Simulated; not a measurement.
# Alpha-Al2Se3 ferroelectric layer monolayer in a perpendicular field

Wanted: the out-of-plane response of the alpha-Al2Se3 ferroelectric layer monolayer. A positive field points along +c.

Calculated with an electronic-structure code; plane-wave DFT, PBE-D3(BJ), built-in PAW, in the first sound run; inputs show where later runs differ.

## (1) The structure

The cell holds 5 atoms: 3 Se and 2 Al. Cell: a = 3.790 Å, b = 3.790 Å, c = 44.212 Å, α = 90.0°, β = 90.0°, γ = 120.0°. Vacuum lies along c.

Coordinates:

```cif
data_structure
_symmetry_space_group_name_H-M 'P 1'
_symmetry_Int_Tables_number 1
_cell_length_a 3.7900
_cell_length_b 3.7900
_cell_length_c 44.2121
_cell_angle_alpha 90.000
_cell_angle_beta 90.000
_cell_angle_gamma 120.000
_cell_volume 549.98
loop_
_atom_site_label
_atom_site_type_symbol
_atom_site_fract_x
_atom_site_fract_y
_atom_site_fract_z
_atom_site_occupancy
Se1 Se 0.00000 0.00000 0.42522 1
Al2 Al 0.33333 0.66667 0.45395 1
Se3 Se 0.33333 0.66667 0.50846 1
Al4 Al 0.66667 0.33333 0.54650 1
Se5 Se 0.00000 0.00000 0.57478 1
```

## (2) Relaxing the slab

The starting cell is a guess, so the in-plane lattice and the atoms are relaxed first, with the slab cut off from its images along the normal.

File input.yaml:

```yaml
crystal:
  lattice:
    - [3.79, 0.0, 0.0]
    - [-1.895, 3.2822362803, 0.0]
    - [0.0, 0.0, 44.2121184616]
  atoms:
    - { symbol: Se, position: [0.0, 0.0, 0.4252227818] }
    - { symbol: Al, position: [0.3333333333, 0.6666666667, 0.453947641] }
    - { symbol: Se, position: [0.3333333333, 0.6666666667, 0.5084575826] }
    - { symbol: Al, position: [0.6666666667, 0.3333333333, 0.5465044269] }
    - { symbol: Se, position: [0.0, 0.0, 0.5747772182] }
  periodic: [true, true, false]
kpoints:
  mp_grid: { grid: [12, 12, 1] }
hamiltonian:
  xc: pbe
  dispersion: d3bj
scf:
  occupations: { method: fermi_dirac, width: 0.05 }
  convergence: { dr2_threshold: 1.0e-09 }
relax:
  f_tol: 0.004
  max_steps: 90
  cell: {}
output:
  write_potential: true
  write_density: true
  volumetric_format: npy
```

The run is started by

```
dft run input.yaml --threads 4 --pin off --max-ram 6144MiB --backend cpu --events-out ev --progress --plain --runs-dir out
```

Numbers of over 12 decimals in the logs are rounded to 6 here.

Log:

```text
Warning: relax.cell: scf.convergence.dr2_threshold = 1e-9 eV is looser than the 1.81184051026e-10 eV advised for a relaxation that steers and ends on the stress (1e-10 eV for each atom of the cell: 5, times the square of relax.cell.stress_2d_tol = 0.05 N/m over 16.6 Å (the atoms' height at the walk's start and 5 Å past either face), 3.010e-2 GPa, over a crystal's default 0.05). What an SCF threshold leaves in a stress goes as its square root, and in the free energy as the threshold itself, and one threshold admits the most on a small cell: [figures from the program's tests cut] Set scf.convergence.dr2_threshold to 1.81184051026e-10 eV or tighter. [rest of the remark cut]
Engine: dft, x86_64-unknown-linux-gnu
Pseudopotentials: kind: paw
Pseudopotential: Se, paw, valence charge 16, recommended cutoff 420 eV (normal), Se.paw
Pseudopotential: Al, paw, valence charge 3, recommended cutoff 420 eV (normal), Al.paw
Functional definition: PBE
  parameter kappa = 0.804
  parameter beta = 0.066725
  exchange = pbe_x(kappa = kappa, mu = beta*pi^2/3)
  correlation = pbe_c(beta = beta)
Crystal: 5 atoms, lattice volume = 549.984 Å³
Basis set: ecut = 420 eV, 10755 PW (Γ), exchange–correlation on 54×54×600 points (8 copies of the dense FFT grid, shifted against one another)
Bands: 33, of which v1, the nominal top of the filled ones, is band 27 counted from 1 (26 counted from 0)
Symmetry: 6 space group operations
Space group: P3m1 (ITA 156), of the structure as read, at distance tolerance 8.2e-5 Å
k-points: 19 of 144 (time reversal used)
Non-local potential: Se, projectors of the file, l = 0: 2, l = 1: 2, l = 2: 3, l = 3: 1
Non-local potential: Al, projectors of the file, l = 0: 2, l = 1: 2, l = 2: 1
PAW form: soft (Blöchl's): semilocal exchange-correlation on the pseudo side does not see the compensation charge
PAW one-centre angular grid: Se, 590 points (default); XC on 64 Gauss nodes
PAW one-centre angular grid: Al, 110 points (default); XC on 64 Gauss nodes
Initial density: superposition of atomic densities (neutral atoms: chi_scale 0, normalization atom), corrected by the library's trained network
Initial wavefunctions: pseudopotential atomic-orbital guess
Functional: x = pbe(κ = 0.804, μ = 0.219515), c = pbe(β = 0.066725)
SCF iter   1: F=—  HF=-17487.480312 eV  |F-HF|=—  |Δ(HF+E_count)|=         —  Δρ=1.43e-3  dr2=3.06e-1  ethr=1.77e-3  ⟨swp⟩=13.7  Hψ=3976  notcnv=0
preconditioner: auto → Resta (q_TF=auto, 1.853 Å⁻¹)  ε∞=1.7  [insulator: Δε(μ)=1.759 eV  Ē_g=9.312 eV  σ=0.050 eV  W_gap=1.00  n_scr=26 (ndim 8)  ℏωp=7.8 eV  f_vac=0.765  D(μ)=0.00/eV (n_scr^D=0)  ε∞_Penn≈1.7  vacuum switching on, ρ_ref=6.3e-3 e/Å³]
SCF iter   2: F=—  HF=-17487.572637 eV  |F-HF|=—  |Δ(HF+E_count)|=   9.23e-2  Δρ=3.62e-3  dr2=1.50e0  ethr=5.67e-4  ⟨swp⟩=4.2  Hψ=1183  notcnv=0  defer=25  recentre
SCF iter   3: F=—  HF=-17487.447220 eV  |F-HF|=—  |Δ(HF+E_count)|=   1.25e-1  Δρ=3.93e-4  dr2=8.59e-3  ethr=5.67e-4  ⟨swp⟩=3.9  Hψ=1148  notcnv=0  defer=15
SCF iter   4: F=—  HF=-17487.445525 eV  |F-HF|=—  |Δ(HF+E_count)|=   1.70e-3  Δρ=2.31e-4  dr2=1.13e-3  ethr=1.59e-5  ⟨swp⟩=2.8  Hψ=1098  notcnv=0  defer=20
SCF iter   5: F=—  HF=-17487.445613 eV  |F-HF|=—  |Δ(HF+E_count)|=   8.87e-5  Δρ=8.94e-5  dr2=3.00e-4  ethr=2.09e-6  ⟨swp⟩=2.2  Hψ=832  notcnv=0  defer=20
SCF iter   6: F=—  HF=-17487.445603 eV  |F-HF|=—  |Δ(HF+E_count)|=   1.03e-5  Δρ=3.55e-5  dr2=2.92e-5  ethr=5.56e-7  ⟨swp⟩=2.0  Hψ=820  notcnv=0  defer=20
SCF iter   7: F=—  HF=-17487.445650 eV  |F-HF|=—  |Δ(HF+E_count)|=   4.67e-5  Δρ=1.29e-5  dr2=2.17e-6  ethr=5.41e-8  ⟨swp⟩=2.8  Hψ=908  notcnv=0  defer=20
SCF iter   8: F=—  HF=-17487.445635 eV  |F-HF|=—  |Δ(HF+E_count)|=   1.51e-5  Δρ=4.91e-6  dr2=1.37e-7  ethr=4.02e-9  ⟨swp⟩=2.8  Hψ=905  notcnv=0  defer=20
SCF iter   9: F=—  HF=-17487.445635 eV  |F-HF|=—  |Δ(HF+E_count)|=   2.84e-7  Δρ=1.12e-6  dr2=2.59e-8  ethr=2.53e-10  ⟨swp⟩=2.9  Hψ=967  notcnv=0  defer=20
SCF iter  10: F=—  HF=-17487.445635 eV  |F-HF|=—  |Δ(HF+E_count)|=   1.23e-9  Δρ=3.93e-7  dr2=1.49e-9  ethr=4.79e-11  ⟨swp⟩=3.0  Hψ=937  notcnv=0  defer=20
SCF iter  11: F=-17487.445635 eV  HF=-17487.445635 eV  |F-HF|=2.27e-9  |Δ(HF+E_count)|=   6.76e-9  Δρ=1.27e-7  dr2=1.05e-10  ethr=1.85e-12  ⟨swp⟩=10.6  Hψ=3876  notcnv=0
SCF 1 converged in 11 iterations: F = -17487.445635 eV  dr2 = 1.05e-10
  greatest PAW one-centre occupation: 1.000 electrons in one spin orbital (limit 2), on the Se atom at site 2 (counted from 0), in its partial waves of l = 2
relax step   1: F+E_penalty+E_count = -17487.44563481 eV  Δ(F+E_penalty+E_count) = +0.000e0 eV  max|allowed force component| = 1.137e0 eV/Å  Δτ_max = 0.0000 Å  P = -3.246 N/m  Ω = 549.984 Å³  fix = [c, alpha, beta]  reactions: c +0.000 N/m  (11 SCF iters, accepted)
Crystal: 5 atoms, lattice volume = 545.090 Å³
Basis set: ecut = 420 eV, 10707 PW (Γ), exchange–correlation on 54×54×600 points (8 copies of the dense FFT grid, shifted against one another)
Initial density: handed on by an earlier stage of this run
Initial wavefunctions: those handed on with the density
iter 1 solved again at ethr=2.62e-4 eV; its pass at ethr=3.10e-3 eV (dr2=1.41e-1 eV) is discarded
SCF iter   1: F=—  HF=-17487.662230 eV  |F-HF|=—  |Δ(HF+E_count)|=         —  Δρ=3.44e-3  dr2=1.45e-1  ethr=2.62e-4  ⟨swp⟩=2.4  Hψ=4264  notcnv=0
preconditioner: auto → Resta (q_TF=auto, 1.856 Å⁻¹)  ε∞=1.7  [insulator: Δε(μ)=1.781 eV  Ē_g=9.529 eV  σ=0.050 eV  W_gap=1.00  n_scr=26 (ndim 8)  ℏωp=7.8 eV  f_vac=0.773  D(μ)=0.00/eV (n_scr^D=0)  ε∞_Penn≈1.7  vacuum switching on, ρ_ref=6.6e-3 e/Å³]
SCF iter   2: F=—  HF=-17487.668630 eV  |F-HF|=—  |Δ(HF+E_count)|=   6.40e-3  Δρ=2.24e-3  dr2=2.94e-1  ethr=2.62e-4  ⟨swp⟩=4.8  Hψ=1758  notcnv=0  defer=22
SCF iter   3: F=—  HF=-17487.644726 eV  |F-HF|=—  |Δ(HF+E_count)|=   2.39e-2  Δρ=1.50e-3  dr2=4.62e-2  ethr=2.62e-4  ⟨swp⟩=4.5  Hψ=1108  notcnv=0  defer=24
SCF iter   4: F=—  HF=-17487.639745 eV  |F-HF|=—  |Δ(HF+E_count)|=   4.98e-3  Δρ=7.50e-4  dr2=4.28e-3  ethr=8.56e-5  ⟨swp⟩=2.8  Hψ=1047  notcnv=0  defer=23
SCF iter   5: F=—  HF=-17487.639421 eV  |F-HF|=—  |Δ(HF+E_count)|=   3.24e-4  Δρ=2.05e-4  dr2=2.08e-4  ethr=7.94e-6  ⟨swp⟩=2.5  Hψ=859  notcnv=0  defer=23
SCF iter   6: F=—  HF=-17487.639458 eV  |F-HF|=—  |Δ(HF+E_count)|=   3.70e-5  Δρ=7.29e-5  dr2=4.74e-5  ethr=3.86e-7  ⟨swp⟩=2.9  Hψ=955  notcnv=0  defer=23
SCF iter   7: F=—  HF=-17487.639562 eV  |F-HF|=—  |Δ(HF+E_count)|=   1.04e-4  Δρ=1.85e-5  dr2=2.37e-6  ethr=8.78e-8  ⟨swp⟩=3.0  Hψ=950  notcnv=0  defer=23
[...]
SCF iter   1: F=—  HF=-17487.655914 eV  |F-HF|=—  |Δ(HF+E_count)|=         —  Δρ=6.20e-4  dr2=4.10e-3  ethr=7.24e-6  ⟨swp⟩=3.1  Hψ=4129  notcnv=0
preconditioner: auto → Resta (q_TF=auto, 1.860 Å⁻¹)  ε∞=1.7  [insulator: Δε(μ)=1.569 eV  Ē_g=9.566 eV  σ=0.050 eV  W_gap=1.00  n_scr=26 (ndim 8)  ℏωp=7.8 eV  f_vac=0.772  D(μ)=0.00/eV (n_scr^D=0)  ε∞_Penn≈1.7  vacuum switching on, ρ_ref=6.6e-3 e/Å³]
SCF iter   2: F=—  HF=-17487.655510 eV  |F-HF|=—  |Δ(HF+E_count)|=   4.04e-4  Δρ=3.11e-4  dr2=4.33e-3  ethr=7.24e-6  ⟨swp⟩=2.9  Hψ=971  notcnv=0
SCF iter   3: F=—  HF=-17487.655301 eV  |F-HF|=—  |Δ(HF+E_count)|=   2.09e-4  Δρ=2.68e-4  dr2=2.63e-3  ethr=7.24e-6  ⟨swp⟩=3.4  Hψ=977  notcnv=0
SCF iter   4: F=—  HF=-17487.655063 eV  |F-HF|=—  |Δ(HF+E_count)|=   2.39e-4  Δρ=1.40e-4  dr2=2.44e-4  ethr=4.87e-6  ⟨swp⟩=1.7  Hψ=718  notcnv=0
SCF iter   5: F=—  HF=-17487.655038 eV  |F-HF|=—  |Δ(HF+E_count)|=   2.49e-5  Δρ=4.42e-5  dr2=1.61e-5  ethr=4.51e-7  ⟨swp⟩=2.7  Hψ=907  notcnv=0
SCF iter   6: F=—  HF=-17487.655146 eV  |F-HF|=—  |Δ(HF+E_count)|=   1.08e-4  Δρ=1.83e-5  dr2=2.01e-6  ethr=2.99e-8  ⟨swp⟩=2.9  Hψ=909  notcnv=0
SCF iter   7: F=—  HF=-17487.655130 eV  |F-HF|=—  |Δ(HF+E_count)|=   1.60e-5  Δρ=4.60e-6  dr2=9.01e-8  ethr=3.71e-9  ⟨swp⟩=2.9  Hψ=930  notcnv=0
SCF iter   8: F=—  HF=-17487.655130 eV  |F-HF|=—  |Δ(HF+E_count)|=   9.32e-8  Δρ=1.31e-6  dr2=8.04e-9  ethr=1.67e-10  ⟨swp⟩=3.1  Hψ=1000  notcnv=0
SCF iter   9: F=-17487.655130 eV  HF=-17487.655130 eV  |F-HF|=7.79e-10  |Δ(HF+E_count)|=   1.08e-8  Δρ=2.72e-7  dr2=4.36e-10  ethr=1.85e-12  ⟨swp⟩=9.2  Hψ=4524  notcnv=0
SCF 3 converged in 9 iterations: F = -17487.655130 eV  dr2 = 4.36e-10
relax step   3: F+E_penalty+E_count = -17487.65512982 eV  Δ(F+E_penalty+E_count) = -1.558e-2 eV  max|allowed force component| = 1.531e-1 eV/Å  Δτ_max = 0.0253 Å  P = -0.146 N/m  Ω = 538.154 Å³  energy of the carried Pulay correction = +3.229e-4 eV  fix = [c, alpha, beta]  reactions: c -0.000 N/m  (9 SCF iters, accepted)
[...]
relax step   4: F+E_penalty+E_count = -17487.65634121 eV  Δ(F+E_penalty+E_count) = -1.211e-3 eV  max|allowed force component| = 1.590e-2 eV/Å  Δτ_max = 0.0079 Å  P = -0.012 N/m  Ω = 536.441 Å³  energy of the carried Pulay correction = +3.702e-4 eV  fix = [c, alpha, beta]  reactions: c -0.000 N/m  (8 SCF iters, accepted)
[...]
relax step   5: F+E_penalty+E_count = -17487.65639253 eV  Δ(F+E_penalty+E_count) = -5.132e-5 eV  max|allowed force component| = 2.655e-3 eV/Å  Δτ_max = 0.0031 Å  P = -0.009 N/m  Ω = 536.254 Å³  energy of the carried Pulay correction = +3.754e-4 eV  fix = [c, alpha, beta]  reactions: c -0.000 N/m  (7 SCF iters, accepted)
Initial wavefunctions: pseudopotential atomic-orbital guess (no wavefunctions were taken with the density)
iter 1 solved again at ethr=1.03e-6 eV; its pass at ethr=3.10e-3 eV (dr2=5.58e-4 eV) is discarded
SCF iter   1: F=—  HF=-17487.655965 eV  |F-HF|=—  |Δ(HF+E_count)|=         —  Δρ=6.71e-6  dr2=8.54e-8  ethr=1.03e-6  ⟨swp⟩=5.1  Hψ=6134  notcnv=0
eigensolver tolerance schedule: the retry pair's looser diagonalisation over-reported the residual by 6530.10 of it (diagonalisation noise at an unbounded share of the residual, at the tolerance the schedule requests for it); recorded, not acted on — ethr = c·dr2/N_el stays at c = 1.0e-1
preconditioner: auto → Resta (q_TF=auto, 1.861 Å⁻¹)  ε∞=1.7  [insulator: Δε(μ)=1.633 eV  Ē_g=9.583 eV  σ=0.050 eV  W_gap=1.00  n_scr=26 (ndim 8)  ℏωp=7.9 eV  f_vac=0.772  D(μ)=0.00/eV (n_scr^D=0)  ε∞_Penn≈1.7  vacuum switching on, ρ_ref=6.7e-3 e/Å³]
SCF iter   2: F=—  HF=-17487.656046 eV  |F-HF|=—  |Δ(HF+E_count)|=   8.09e-5  Δρ=3.65e-6  dr2=1.48e-7  ethr=1.58e-10  ⟨swp⟩=5.1  Hψ=2083  notcnv=0
SCF iter   3: F=—  HF=-17487.656046 eV  |F-HF|=—  |Δ(HF+E_count)|=   5.13e-8  Δρ=2.46e-6  dr2=2.06e-7  ethr=1.58e-10  ⟨swp⟩=2.5  Hψ=809  notcnv=0
SCF iter   4: F=—  HF=-17487.656046 eV  |F-HF|=—  |Δ(HF+E_count)|=   2.99e-9  Δρ=1.32e-6  dr2=1.24e-8  ethr=1.58e-10  ⟨swp⟩=2.8  Hψ=805  notcnv=0
SCF iter   5: F=-17487.656046 eV  HF=-17487.656046 eV  |F-HF|=1.87e-9  |Δ(HF+E_count)|=   8.02e-9  Δρ=5.67e-7  dr2=6.46e-10  ethr=1.85e-12  ⟨swp⟩=15.1  Hψ=5130  notcnv=0
SCF 6 converged in 5 iterations: F = -17487.656046 eV  dr2 = 6.46e-10
relax step   6: F+E_penalty+E_count = -17487.65604609 eV  Δ(F+E_penalty+E_count) = +3.464e-4 eV  max|allowed force component| = 2.662e-3 eV/Å  Δτ_max = 0.0000 Å  P = -0.012 N/m  Ω = 536.254 Å³  fix = [c, alpha, beta]  reactions: c -0.000 N/m  stress off target by 1.22e-2 N/m on what of the cell is left free  SCF on the basis re-selected at this cell (its energy is not comparable with the rows above)  (5 SCF iters)
basis re-selected at this cell: Δ(F+E_penalty+E_count) = +3.464e-4 eV, ΔP = -0.003 N/m vs the last step (what re-selecting the basis moved, of the pressure what is left beyond the Pulay correction that the steps carried, after the strain that the cell walked since its last selection, with what the two solves' SCF thresholds leave and, on support functions, any second-order correction that the steps lacked; it is no m [...]
SCF converged after 5 iterations
Free energy (F): -17487.656046 eV
Harris-Foulkes:  -17487.656046 eV  (|F-HF|=1.87e-9)
Internal energy: -17487.656046 eV  (E = F + TS)
E sigma→0 (E₀):  -17487.656046 eV
Entropy (-TS):   -0.000000 eV (-0.000 meV/atom)
Fermi energy:    -4.686951 eV
--- Per-component energies (eV) ---
  E_band       = -1836.954903
  E_kinetic    = 404.666288
  E_local      = -184751.444888  (includes V_loc(G=0)·N_el)
  E_nonlocal   = -1768.833113
  E_hartree    = 91990.639483
  E_xc         = -393.634004
  E_vxc        = -354.504408  (∫ρ·V_xc dr)
  E_paw        = -6667.217496  (= ΣΔE_a)
  E_vpaw       = 651.885085  (= ΣTr[D̂ρ^β])
  E_aug_tail   = -0.001780  (compensation charges beyond the density's cutoff)
  E_ewald      = 83699.491703
  E_disp       = -1.322240  (pairwise vdW)
  E_smearing   = -0.000000  (= −TS)
  E_closure    = 0.000000  (closes the sum)
  Σ components = -17487.656046   (vs F -17487.656046, Δ=0.00e0)
--- Forces (eV/Å), atoms counted from 1 ---
  atom   1  Se     0.00000000    -0.00000000     0.00044851
  atom   2  Al    -0.00000000     0.00000000    -0.00266314
  atom   3  Se     0.00000000    -0.00000000     0.00129317
  atom   4  Al     0.00000000    -0.00000000     0.00141696
  atom   5  Se    -0.00000000     0.00000000    -0.00050279
  max |Σ_I F_I| component: 7.29e-6 eV/Å
--- 2D stress c σ (N/m, compression-positive) ---
       -0.012229       0.000000      -0.000000
        0.000000      -0.012229      -0.000000
       -0.000000      -0.000000      -0.000000
  P = ½ c Tr σ = -0.0122 N/m
--- Band table (eV; the first three rows and the last of 19) ---
  k-point 0: bands = [... 23 lower, -6.0080, -6.0080, -5.5740, -5.5740, -3.6866, -2.3992, -1.5063, -1.2797, ... 2 higher]
  k-point 1: bands = [... 23 lower, -6.3852, -6.2054, -5.9155, -5.5276, -3.2695, -2.0409, -1.5498, -1.0688, ... 2 higher]
  k-point 2: bands = [... 23 lower, -6.7670, -6.5773, -6.3545, -5.5506, -2.8107, -2.0628, -1.5809, -0.8438, ... 2 higher]
  k-point 18: bands = [... 23 lower, -8.3653, -8.1979, -7.5304, -5.9594, -3.4106, -2.3187, -0.7860, -0.7524, ... 2 higher]
  the weakly bound empty levels are not read free of the cell's end (no_gap_told)
--- Relaxed structure (5 steps of the walk, 5 accepted, 1 SCFs on fresh bases) ---
  F+E_penalty+E_count = -17487.65604609 eV   max|allowed force component| = 2.662e-3 eV/Å   (the final SCF, on the basis selected at the relaxed cell)
  cell:  # Å, volume = 536.2539 Å³
    - [3.742392, -3.523713103083826e-18, 0]
    - [-1.871196, 3.241006, 0]
    - [0, 0, 44.2121184616]
  atoms:
    - { symbol: Se, position: [-1.4802973661453342e-17, -3.3306690739077814e-17, 0.429973] }
    - { symbol: Al, position: [0.333333, 0.666667, 0.455801] }
    - { symbol: Se, position: [0.333333, 0.666667, 0.508088] }
    - { symbol: Al, position: [0.666667, 0.333333, 0.543603] }
    - { symbol: Se, position: [-1.4802973661453342e-17, -3.3306690739077814e-17, 0.571445] }
```

Elapsed: 33 s, on 4 threads of Intel Xeon Platinum 8488C (Sapphire Rapids), shared host; peak memory 0.99 GiB.

Relaxation path:

| step | energy less that of the first step (eV) | largest force component (eV/Å) | volume (Å³) |
| --- | --- | --- | --- |
| 1 | 0.0000 | 1.1365 | 549.98 |
| 2 | -0.1939 | 0.4053 | 545.09 |
| 3 | -0.2095 | 0.1531 | 538.15 |
| 4 | -0.2107 | 0.0159 | 536.44 |
| 5 | -0.2108 | 0.0027 | 536.25 |
| 6* | -0.2104 | 0.0027 | 536.25 |

Relaxation steps marked * repeat the geometry before them on a plane-wave basis chosen anew for their cell, so energy and pressure can jump there.

The run keeps the 6 symmetry operations that it works with, so distortions that break them were not tested.

```csv
cell as run,before,after,change
a (Å),3.790,3.742,-1.3 %
b (Å),3.790,3.742,-1.3 %
```

The atoms that moved most (Å, along periodic axes as changes of fractional coordinates times the final cell, across vacuum about the mean position):

```
atom     dx     dy      dz  length
 Se1  0.000  0.000   0.210   0.210
 Se5  0.000  0.000  -0.147   0.147
 Al4  0.000  0.000  -0.128   0.128
 Al2  0.000  0.000   0.082   0.082
 Se3  0.000  0.000  -0.016   0.016
```

Final coordinates:

```cif
data_structure
_symmetry_space_group_name_H-M 'P 1'
_symmetry_Int_Tables_number 1
_cell_length_a 3.7424
_cell_length_b 3.7424
_cell_length_c 44.2121
_cell_angle_alpha 90.000
_cell_angle_beta 90.000
_cell_angle_gamma 120.000
_cell_volume 536.25
loop_
_atom_site_label
_atom_site_type_symbol
_atom_site_fract_x
_atom_site_fract_y
_atom_site_fract_z
_atom_site_occupancy
Se1 Se 0.00000 0.00000 0.42997 1
Al2 Al 0.33333 0.66667 0.45580 1
Se3 Se 0.33333 0.66667 0.50809 1
Al4 Al 0.66667 0.33333 0.54360 1
Se5 Se 0.00000 0.00000 0.57144 1
```

The lattice constant a goes from 3.790 to 3.742 Å.

(Continued in part 2 of 4.)

[Logs are printed without paths, hosts, clocks, repeated set-up lines and the standing remarks that a program may print on its own settings, such as how far it seeks lower states.]

[Hosts, paths, dates, database ids (printed as entryN), source tags and the programs' standing remarks are cut or masked in the printed files.]

[Maps of the electrostatic potential energy from the program leave out the sawtooth potential of an applied field or a dipole correction, so their vacuum need not be flat; planar profiles and work functions include it.]
